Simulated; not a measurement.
# The I–V curve of a TaC/GaN/TaC junction, part 2 of 4

What current flows through TaC/GaN/TaC, and is the curve linear and symmetric? Both electrodes are TaC rock salt(001); the barrier is GaN zinc blende(001) (Ga and Ga faces). In the first transport cell, after relaxation, the nearest pair of electrode and barrier is C–Ga at 2.90 Å, at a slant, at the lower face and C–Ga at 3.20 Å, at a slant, at the upper one. All share a net of side 3.193 Å, which strains the lower electrode by +0.8 % and the barrier by -0.8 %, against typed lattice constants near PBE's. The first steps treat the bulk electrodes alone.

PBE DFT, plane waves, PAW files (the session's first sound run).

So far: Starting point; The strained electrode.

### Step 3. Relaxing the interfaces

System of this step: TaC/GaN/TaC. The cell holds 25 atoms: 8 C, 8 Ta, 5 Ga and 4 N. Its edges and angles: a = 3.193 Å, b = 3.193 Å, c = 43.522 Å, α = 90.0°, β = 90.0°, γ = 90.0°. Vacuum lies along c.

The starting distances are typed guesses, too rough for a quantity that is exponential in distance. A short slab in vacuum serves: only the barrier and the layers next to it are taken over, and later cells can add or drop layers in the barrier's middle. The dipole correction removes the field that unlike faces would set up across the vacuum.

input.yaml

```yaml
crystal:
  lattice:
    - [3.193, 0.0, 0.0]
    - [0.0, 3.193, 0.0]
    - [0.0, 0.0, 43.5222836416]
  atoms:
    - { symbol: C, position: [0.5, 0.5, 0.1838138841] }
    - { symbol: Ta, position: [0.0, 0.0, 0.1838138841] }
    - { symbol: C, position: [0.0, 0.0, 0.2349956109] }
    - { symbol: Ta, position: [0.5, 0.5, 0.2349956109] }
    - { symbol: C, position: [0.5, 0.5, 0.2861773378] }
    - { symbol: Ta, position: [0.0, 0.0, 0.2861773378] }
    - { symbol: C, position: [0.0, 0.0, 0.3373590646] }
    - { symbol: Ta, position: [0.5, 0.5, 0.3373590646] }
    - { symbol: Ga, position: [0.5, 0.0, 0.3949023148] }
    - { symbol: "N", position: [0.0, 0.0, 0.4211767361] }
    - { symbol: Ga, position: [0.0, 0.5, 0.4474511574] }
    - { symbol: "N", position: [0.5, 0.5, 0.4737255787] }
    - { symbol: Ga, position: [0.5, 0.0, 0.5] }
    - { symbol: "N", position: [0.0, 0.0, 0.5262744213] }
    - { symbol: Ga, position: [0.0, 0.5, 0.5525488426] }
    - { symbol: "N", position: [0.5, 0.5, 0.5788232639] }
    - { symbol: Ga, position: [0.5, 0.0, 0.6050976852] }
    - { symbol: C, position: [0.0, 0.0, 0.6626409354] }
    - { symbol: Ta, position: [0.5, 0.5, 0.6626409354] }
    - { symbol: C, position: [0.5, 0.5, 0.7138226622] }
    - { symbol: Ta, position: [0.0, 0.0, 0.7138226622] }
    - { symbol: C, position: [0.0, 0.0, 0.7650043891] }
    - { symbol: Ta, position: [0.5, 0.5, 0.7650043891] }
    - { symbol: C, position: [0.5, 0.5, 0.8161861159] }
    - { symbol: Ta, position: [0.0, 0.0, 0.8161861159] }
kpoints:
  mp_grid: { grid: [8, 8, 1] }
scf:
  occupations: { method: fermi_dirac, width: 0.1 }
  max_iter: 150
hamiltonian:
  xc: pbe
efield:
  axis: 3
  dipole_correction: true
relax:
  f_tol: 0.04
  max_steps: 60
output:
  forces: true
```

On the command line:

```bash
$ dft run input.yaml --threads 4 --pin off --max-ram 16384MiB --backend cpu --events-out ev --progress --plain --runs-dir out
```

Numbers of over 12 decimals in the logs are rounded to 6 here.

The program printed:

```text
[...]
Crystal: 25 atoms, lattice volume = 443.721 Å³
Basis set: ecut = 420 eV, 8729 PW (Γ), exchange–correlation on 48×48×600 points (8 copies of the dense FFT grid, shifted against one another)
Bands: 136, of which v1, the nominal top of the filled ones, is band 111 counted from 1 (110 counted from 0)
Symmetry: 4 space group operations
[...]
k-points: 25 of 64
[...]
SCF iter   1: F=—  HF=-101924.327865 eV  |F-HF|=—  |Δ(HF+E_count)|=         —  Δρ=8.12e-3  dr2=4.70e1  ethr=1.77e-3  p=0.036 e·Å  D=1.46e-2 V/Å  ΔV_dip=-0.64 eV  dr2_dipole=6.88e1  V_vac-E_F(+/−)=3.51/4.14 eV  ⟨swp⟩=7.6  Hψ=14900  notcnv=0  defer=15
efield: sawtooth ramp at fractional position 0.9500 (placed from the atoms, in the widest stretch of the axis that holds none; the zero of the levels goes with the place), width 0.1000; the density the first Hamiltonian is built on has a dipole p = 0.036 e·Å; the dipole correction subtracts the counter field D = 1.46e-2 V/Å, which shifts the + side's vacuum level by -0.64 eV against the − side's; the planar-averaged density in the ramp window peaks in size at 7.3e-5 e/Å³
[...]
SCF iter   2: F=—  HF=-101924.101980 eV  |F-HF|=—  |Δ(HF+E_count)|=   2.26e-1  Δρ=2.54e-3  dr2=7.02e-1  ethr=1.77e-3  p=-0.017 e·Å  D=-7.00e-3 V/Å  ΔV_dip=0.30 eV  dr2_dipole=9.48e-1  V_vac-E_F(+/−)=3.57/3.26 eV  ⟨swp⟩=1.7  Hψ=4020  notcnv=0  defer=27
[...]
SCF iter   7: F=-101924.092481 eV  HF=-101924.092495 eV  |F-HF|=1.35e-5  |Δ(HF+E_count)|=   1.76e-6  Δρ=2.80e-5  dr2=1.41e-5  ethr=1.81e-8  p=-0.000 e·Å  D=-1.06e-4 V/Å  ΔV_dip=0.00 eV  dr2_dipole=2.71e-6  V_vac-E_F(+/−)=3.42/3.41 eV  ⟨swp⟩=3.5  Hψ=13350  notcnv=0
WARN: efield: at this solve's end the planar-averaged density reaches 1.61e-5 e/Å³ inside the ramp window [0.9270, 0.0730] (bound 1e-5 e/Å³); by the running means of the window's planes the mean density over a ramp is at most 1.49e-5 e/Å³, which is held to the bound (the quickstart, § The vacuum guard, A window that rings); the window's nearer edge stands 4.82 Å from this solve's nearest atom along the axis. Its work [...]
SCF 1 converged in 7 iterations: F = -101924.092481 eV  dr2 = 1.41e-5
[...]
relax step   1: F+E_penalty+E_count = -101924.09248139 eV  Δ(F+E_penalty+E_count) = +0.000e0 eV  max|allowed force component| = 2.474e0 eV/Å  Δτ_max = 0.0000 Å  (7 SCF iters, dr2 threshold 4.00e-5 eV, accepted)
[...]
SCF iter   1: F=—  HF=-101924.548820 eV  |F-HF|=—  |Δ(HF+E_count)|=         —  Δρ=1.09e-2  dr2=3.13e0  ethr=1.39e-3  p=-0.000 e·Å  D=-1.08e-4 V/Å  ΔV_dip=0.00 eV  dr2_dipole=1.41e-1  V_vac-E_F(+/−)=3.54/3.54 eV  ⟨swp⟩=1.0  Hψ=12010  notcnv=0  defer=104
efield: sawtooth ramp at fractional position 0.9500 (handed on by an earlier solve), width 0.1000; the density the first Hamiltonian is built on has a dipole p = -0.000 e·Å; the dipole correction subtracts the counter field D = -1.08e-4 V/Å, which shifts the + side's vacuum level by +0.00 eV against the − side's; the planar-averaged density in the ramp window peaks in size at 1.2e-5 e/Å³
[...]
SCF iter   2: F=—  HF=-101924.453655 eV  |F-HF|=—  |Δ(HF+E_count)|=   9.52e-2  Δρ=4.39e-3  dr2=1.59e-1  ethr=1.39e-3  p=-0.001 e·Å  D=-4.39e-4 V/Å  ΔV_dip=0.02 eV  dr2_dipole=4.64e-7  V_vac-E_F(+/−)=3.81/3.79 eV  ⟨swp⟩=2.5  Hψ=5212  notcnv=0  defer=107
[...]
SCF iter   6: F=-101924.419905 eV  HF=-101924.419993 eV  |F-HF|=8.82e-5  |Δ(HF+E_count)|=   2.11e-5  Δρ=8.36e-5  dr2=6.58e-5  ethr=4.52e-8  p=0.001 e·Å  D=5.20e-4 V/Å  ΔV_dip=-0.02 eV  dr2_dipole=3.48e-5  V_vac-E_F(+/−)=3.90/3.92 eV  ⟨swp⟩=4.0  Hψ=15538  notcnv=0
SCF 2 converged in 6 iterations: F = -101924.419905 eV  dr2 = 6.58e-5
[...]
relax step   2: F+E_penalty+E_count = -101924.41990493 eV  Δ(F+E_penalty+E_count) = -3.274e-1 eV  max|allowed force component| = 2.013e0 eV/Å  Δτ_max = 0.1947 Å  (6 SCF iters, dr2 threshold 1.00e-4 eV, accepted)
[...]
SCF iter   6: F=-101924.670865 eV  HF=-101924.670961 eV  |F-HF|=9.56e-5  |Δ(HF+E_count)|=   1.73e-6  Δρ=6.65e-5  dr2=9.38e-5  ethr=4.52e-8  p=0.001 e·Å  D=4.65e-4 V/Å  ΔV_dip=-0.02 eV  dr2_dipole=2.04e-5  V_vac-E_F(+/−)=3.67/3.69 eV  ⟨swp⟩=3.3  Hψ=14087  notcnv=0
SCF 3 converged in 6 iterations: F = -101924.670865 eV  dr2 = 9.38e-5
[...]
relax step   3: F+E_penalty+E_count = -101924.67086491 eV  Δ(F+E_penalty+E_count) = -2.510e-1 eV  max|allowed force component| = 4.045e-1 eV/Å  Δτ_max = 0.1890 Å  (6 SCF iters, dr2 threshold 1.00e-4 eV, accepted)
[...]
relax step   4: F+E_penalty+E_count = -101924.68404298 eV  Δ(F+E_penalty+E_count) = -1.318e-2 eV  max|allowed force component| = 5.165e-1 eV/Å  Δτ_max = 0.0717 Å  (7 SCF iters, dr2 threshold 1.02e-5 eV, accepted)
[...]
relax step   5: F+E_penalty+E_count = -101924.70235788 eV  Δ(F+E_penalty+E_count) = -1.831e-2 eV  max|allowed force component| = 1.872e-1 eV/Å  Δτ_max = 0.0834 Å  (7 SCF iters, dr2 threshold 1.67e-5 eV, accepted)
[...]
relax step   6: F+E_penalty+E_count = -101924.70771905 eV  Δ(F+E_penalty+E_count) = -5.361e-3 eV  max|allowed force component| = 4.243e-2 eV/Å  Δτ_max = 0.0314 Å  (6 SCF iters, dr2 threshold 4.60e-6 eV, accepted)
SCF iter   1: F=—  HF=-101924.708216 eV  |F-HF|=—  |Δ(HF+E_count)|=         —  Δρ=4.70e-4  dr2=5.09e-3  ethr=9.44e-6  p=0.001 e·Å  D=3.79e-4 V/Å  ΔV_dip=-0.02 eV  dr2_dipole=1.19e-4  V_vac-E_F(+/−)=3.70/3.72 eV  ⟨swp⟩=2.2  Hψ=5721  notcnv=0  defer=124
[...]
SCF iter   7: F=-101924.707908 eV  HF=-101924.707908 eV  |F-HF|=1.03e-8  |Δ(HF+E_count)|=   1.60e-8  Δρ=1.75e-6  dr2=3.82e-8  ethr=4.52e-11  p=0.001 e·Å  D=4.06e-4 V/Å  ΔV_dip=-0.02 eV  dr2_dipole=1.94e-9  V_vac-E_F(+/−)=3.70/3.72 eV  ⟨swp⟩=5.1  Hψ=12633  notcnv=0
SCF 7 converged in 7 iterations: F = -101924.707908 eV  dr2 = 3.82e-8
relax step   7: F+E_penalty+E_count = -101924.70790754 eV  Δ(F+E_penalty+E_count) = -1.885e-4 eV  max|allowed force component| = 1.960e-2 eV/Å  Δτ_max = 0.0061 Å  (7 SCF iters, accepted)
SCF converged after 7 iterations
Free energy (F): -101924.707908 eV
[...]
Internal energy: -101924.454830 eV  (E = F + TS)
E sigma→0 (E₀):  -101924.581369 eV
Entropy (-TS):   -0.253078 eV (-10.123 meV/atom)
Fermi energy:    9.309884 eV
Dipole field:    D = 0.000446 V/Å  (p = 0.001094 e·Å, saw-weighted, corrected)
Work function:   Φ+ = 3.7037 eV   Φ− = 3.7233 eV
Levels:          The Fermi level and band energies are counted from a zero that moves with the ramp; work functions are not
[...]
--- Forces (eV/Å), atoms counted from 1 ---
  atom   1  C      0.00000000     0.00000000     0.00097645
  atom   2  Ta     0.00000000     0.00000000     0.00072974
  atom   3  C      0.00000000     0.00000000    -0.00150100
  atom   4  Ta     0.00000000     0.00000000     0.00041099
  atom   5  C      0.00000000     0.00000000     0.00478800
  atom   6  Ta     0.00000000     0.00000000    -0.00209062
  atom   7  C      0.00000000     0.00000000     0.00048664
  atom   8  Ta     0.00000000     0.00000000    -0.00537228
  atom   9  Ga     0.00000000     0.00000000     0.00588650
  atom  10  N      0.00000000     0.00000000    -0.01251627
  atom  11  Ga     0.00000000     0.00000000     0.01959781
  atom  12  N      0.00000000     0.00000000    -0.00883717
  atom  13  Ga     0.00000000     0.00000000     0.00070026
  atom  14  N      0.00000000     0.00000000     0.00727159
  atom  15  Ga     0.00000000     0.00000000    -0.01266459
  atom  16  N      0.00000000     0.00000000     0.00074961
  atom  17  Ga     0.00000000     0.00000000     0.00230736
  atom  18  C      0.00000000     0.00000000    -0.00542105
  atom  19  Ta     0.00000000     0.00000000    -0.00330159
  atom  20  C      0.00000000     0.00000000     0.00716965
  atom  21  Ta     0.00000000     0.00000000     0.00407747
  atom  22  C      0.00000000     0.00000000     0.00052601
  atom  23  Ta     0.00000000     0.00000000    -0.00355279
  atom  24  C      0.00000000     0.00000000     0.00131199
  atom  25  Ta     0.00000000     0.00000000    -0.00175599
  max |Σ_I F_I| component: 2.33e-5 eV/Å
--- Relaxed structure (7 steps of the walk, 7 accepted, 0 SCFs on fresh bases) ---
  F+E_penalty+E_count = -101924.70790754 eV   max|allowed force component| = 1.960e-2 eV/Å
  atoms:
    - { symbol: C, position: [0.5, 0.5, 0.180481] }
    - { symbol: Ta, position: [0.0, 0.0, 0.184720] }
    - { symbol: C, position: [0.0, 0.0, 0.232317] }
    - { symbol: Ta, position: [0.5, 0.5, 0.234035] }
    - { symbol: C, position: [0.5, 0.5, 0.284941] }
    - { symbol: Ta, position: [0.0, 0.0, 0.283784] }
    - { symbol: C, position: [0.0, 0.0, 0.335686] }
    - { symbol: Ta, position: [0.5, 0.5, 0.334732] }
    - { symbol: Ga, position: [0.5, 0.0, 0.391238] }
    - { symbol: N, position: [0.0, 0.0, 0.418153] }
    - { symbol: Ga, position: [0.0, 0.5, 0.444177] }
    - { symbol: N, position: [0.5, 0.5, 0.470699] }
    - { symbol: Ga, position: [0.5, 0.0, 0.496887] }
    - { symbol: N, position: [0.0, 0.0, 0.523330] }
    - { symbol: Ga, position: [0.0, 0.5, 0.549517] }
    - { symbol: N, position: [0.5, 0.5, 0.576106] }
    - { symbol: Ga, position: [0.5, 0.0, 0.604303] }
    - { symbol: C, position: [0.0, 0.0, 0.668156] }
    - { symbol: Ta, position: [0.5, 0.5, 0.668675] }
    - { symbol: C, position: [0.5, 0.5, 0.717699] }
    - { symbol: Ta, position: [0.0, 0.0, 0.719666] }
    - { symbol: C, position: [0.0, 0.0, 0.770928] }
    - { symbol: Ta, position: [0.5, 0.5, 0.768893] }
    - { symbol: C, position: [0.5, 0.5, 0.822509] }
    - { symbol: Ta, position: [0.0, 0.0, 0.818369] }
```

Elapsed: 5.1 min, on 4 threads of Arm Neoverse V1, shared host; peak memory 2.1 GiB; 19 min of CPU time.

This run has no spin polarisation although its electron count is odd.

Relaxation path:

| step | energy less that of the first step (eV) | largest force component (eV/Å) |
| --- | --- | --- |
| 1 | 0.0000 | 2.4743 |
| 2 | -0.3274 | 2.0130 |
| 3 | -0.5784 | 0.4045 |
| 4 | -0.5916 | 0.5165 |
| 5 | -0.6099 | 0.1872 |
| 6 | -0.6152 | 0.0424 |
| 7 | -0.6154 | 0.0196 |

Forces are held to the 4 operations that the run works with; a distortion that breaks them can't arise in this run.

The atoms that moved most (Å):

| atom | dx | dy | dz | length |
| --- | --- | --- | --- | --- |
| C24 | 0.000 | 0.000 | 0.275 | 0.275 |
| Ta19 | 0.000 | 0.000 | 0.263 | 0.263 |
| C22 | 0.000 | 0.000 | 0.258 | 0.258 |
| Ta21 | 0.000 | 0.000 | 0.254 | 0.254 |
| C18 | 0.000 | 0.000 | 0.240 | 0.240 |
| Ta23 | 0.000 | 0.000 | 0.169 | 0.169 |
| C20 | 0.000 | 0.000 | 0.169 | 0.169 |
| Ga9 | 0.000 | 0.000 | -0.159 | 0.159 |

Final coordinates:

```cif
data_structure
_symmetry_space_group_name_H-M 'P 1'
_symmetry_Int_Tables_number 1
_cell_length_a 3.1930
_cell_length_b 3.1930
_cell_length_c 43.5223
_cell_angle_alpha 90.000
_cell_angle_beta 90.000
_cell_angle_gamma 90.000
_cell_volume 443.72
loop_
_atom_site_label
_atom_site_type_symbol
_atom_site_fract_x
_atom_site_fract_y
_atom_site_fract_z
_atom_site_occupancy
C1 C 0.50000 0.50000 0.18048 1
Ta2 Ta 0.00000 0.00000 0.18472 1
C3 C 0.00000 0.00000 0.23232 1
Ta4 Ta 0.50000 0.50000 0.23403 1
C5 C 0.50000 0.50000 0.28494 1
Ta6 Ta 0.00000 0.00000 0.28378 1
C7 C 0.00000 0.00000 0.33569 1
Ta8 Ta 0.50000 0.50000 0.33473 1
Ga9 Ga 0.50000 0.00000 0.39124 1
N10 N 0.00000 0.00000 0.41815 1
Ga11 Ga 0.00000 0.50000 0.44418 1
N12 N 0.50000 0.50000 0.47070 1
Ga13 Ga 0.50000 0.00000 0.49689 1
N14 N 0.00000 0.00000 0.52333 1
Ga15 Ga 0.00000 0.50000 0.54952 1
N16 N 0.50000 0.50000 0.57611 1
Ga17 Ga 0.50000 0.00000 0.60430 1
C18 C 0.00000 0.00000 0.66816 1
Ta19 Ta 0.50000 0.50000 0.66867 1
C20 C 0.50000 0.50000 0.71770 1
Ta21 Ta 0.00000 0.00000 0.71967 1
C22 C 0.00000 0.00000 0.77093 1
Ta23 Ta 0.50000 0.50000 0.76889 1
C24 C 0.50000 0.50000 0.82251 1
Ta25 Ta 0.00000 0.00000 0.81837 1
```

Numbers from this step:

- free energy: -101924.7079 eV
- Fermi energy: 9.310 eV

The largest force component on a free atom ends at 0.020 eV/Å. At one or more of this run's solves the program warned of density in the dipole ramp over its bound, where dipole, forces and levels can be off.

(Continued in part 3 of 4.)

[Logs are printed without paths, hosts, clocks, repeated set-up lines and the standing remarks that a program may print on its own settings, such as how far it seeks lower states.]

[Hosts, paths, dates, database ids (printed as entryN), source tags and the programs' standing remarks are cut or masked in the printed files.]
